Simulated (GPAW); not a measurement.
Entries from a set of simulations; values are calculated unless marked as measured.

Ballistic transport through BN in line between two Si chains, cheap and dear. The cell holds 12 atoms: 10 Si, 1 B and 1 N. Its edges and angles: a = 9.000 Å, b = 9.000 Å, c = 24.600 Å, α = 90.0°, β = 90.0°, γ = 90.0°. Regions: left lead, 5 atoms (5 Si); channel, 2 atoms (1 B and 1 N); right lead, 5 atoms (5 Si). Vacuum lies along a and b. The structure is stacked along c, and the current runs across the ab planes. The calculation used GPAW LCAO, PAW setups; Landauer transmission from Green's functions with principal layers (ASE), zero bias (and 1 further level or step) in GPAW 26.7.0, with DZP basis, PBE, grid spacing 0.18 Å, smearing width 0.1 eV, energies (-3, 3, 0.075) eV, broadening 0.0001 eV, 1×1×3 SCF mesh, 17 k-points along the leads, period 6.6 Å, temperature 300 K, bias (0.1, 0.2, 0.5, 1, 1.5, 2) V in one of its runs. The conductance is 1.47 G₀. The transmission at the Fermi level, mean of the spins is 1.47. The thermopower is about 0 (under 1.5 μV/K). It took 6 runs, 7.4 min in all on 1 thread of Arm Neoverse N1, shared host (the runs of this entry). In the dzp basis the junction conducts 1.47 G₀ at 300 K, with T = 1.47 a spin at the Fermi level; the sz basis reaches that conductance within 10 %. At the Fermi level the three most open eigenchannels pass 0.70, 0.70 and 0.073. The geometry was built from estimated bond lengths and not relaxed, so the numbers describe this model structure. The currents use the zero-bias T(E) throughout, which holds only while the bias is small against the distance to the nearest feature.

```xyz
12
Lattice="9.0000 0.0000 0.0000 0.0000 9.0000 0.0000 0.0000 0.0000 24.5998" Properties=species:S:1:pos:R:3
Si    4.5000    4.5000    1.1000
Si    4.5000    4.5000    3.3000
Si    4.5000    4.5000    5.5000
Si    4.5000    4.5000    7.7000
Si    4.5000    4.5000    9.9000
B     4.5000    4.5000   11.7624
N     4.5000    4.5000   13.0424
Si    4.5000    4.5000   14.6998
Si    4.5000    4.5000   16.8998
Si    4.5000    4.5000   19.0998
Si    4.5000    4.5000   21.2998
Si    4.5000    4.5000   23.4998
```

[Logs are printed without paths, hosts, clocks, repeated set-up lines and the standing remarks that a program may print on its own settings, such as how far it seeks lower states.]

[Hosts, paths, dates, database ids (printed as entryN), source tags and the programs' standing remarks are cut or masked in the printed files.]
